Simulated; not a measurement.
## Ta2C monolayer: heat capacity C_V against temperature, fitted and tested on a withheld row

System: Ta2C monolayer, 1 C and 2 Ta in the cell. Cell as run: a = 3.058, b = 3.058, c = 28.600 Å, angles 90.0, 90.0, 120.0°, 3 atoms. From the study “Ta2C monolayer: phonons and vibrational spectra”.

Method: DFT PBEsol, scalar-relativistic, plane waves, PAW. Settings shared by all rows: cutoff 420 eV, 18×18×1 k-mesh, 6×6×1 q-mesh, Methfessel-Paxton occupations, smearing width 0.15 eV. Values taken over the cell's volume include its vacuum. The program's warnings: eigensolver not converged and symmetry narrowed by fft grid. In a sheet or slab the interpolated bending branch near Γ is rough, since the rotational sum rule isn't imposed. Spin-orbit coupling is left out, which can matter for the heavy elements here. A phonon run warned that its eigensolver left some bands unconverged in a pass. The starting cell was built on a prototype and not taken from a measurement. These are harmonic frequencies at zero temperature: anharmonic shifts, linewidths and thermal expansion are left out.

Harmonic thermodynamic functions per atom, from the density of states. Interpolated from a 6×6×1 q mesh.

Computed values, one withheld:

```tsv
temperature (K)	heat capacity C_V (J/mol-atom/K)
0	0.00
100	11.93
200	16.74
300	19.65
400	?
500	22.48
600	23.15
700	23.58
800	23.87
900	24.08
1000	24.24
```

Q: Choose a law, fit it, and give the withheld heat capacity C_V (temperature = 400 K).

**Law.** At high temperature the harmonic heat capacity approaches 3R as C_V = 3R (1 − Θ²/20T² + b/T⁴), a parabola in 1/T², with Θ the second-moment Debye temperature. Only rows above 0.85 × 3R are used. In symbols, C_V = c0 + c1 w + c2 w², w = 10⁴/T², with heat capacity C_V in J/mol-atom/K.

**Fit.** Least squares on 6 rows gives c0 = 24.9108, c1 = -69.8664 and c2 = 228.166.

```tsv
temperature (K)	w	computed	fit	computed − fit
500	0.04	22.48	22.481	-0.001
600	0.027778	23.15	23.146	0.004
700	0.020408	23.58	23.580	0.000
800	0.015625	23.87	23.875	-0.005
900	0.012346	24.08	24.083	-0.003
1000	0.01	24.24	24.235	0.005
```

The intercept, 24.91, stands against 3R = 24.94 J/(mol K). From the linear term, Θ = √(−20 × 10⁴ c1 / c0) = 749 K.

**Prediction.** At temperature = 400 K, w = 0.0625, so the law predicts 21.435 J/mol-atom/K. The computed value is 21.42 J/mol-atom/K, 0.015 below the prediction (0.1 % of it). The row lies beyond the fitted rows, so this is an extrapolation. The miss is 4.4 times the rms residual of the fit, 0.004.

Cost of the run (DFPT phonons, PBEsol, Ta2C, 3 atoms, k-mesh 18×18×1, cutoff 420 eV, q-mesh 6×6×1): 9.8 min of wall time on 8 threads of Arm Neoverse V2, shared host.

[Logs are printed without paths, hosts, clocks, repeated set-up lines and the standing remarks that a program may print on its own settings, such as how far it seeks lower states.]

[Hosts, paths, dates, database ids (printed as entryN), source tags and the programs' standing remarks are cut or masked in the printed files.]
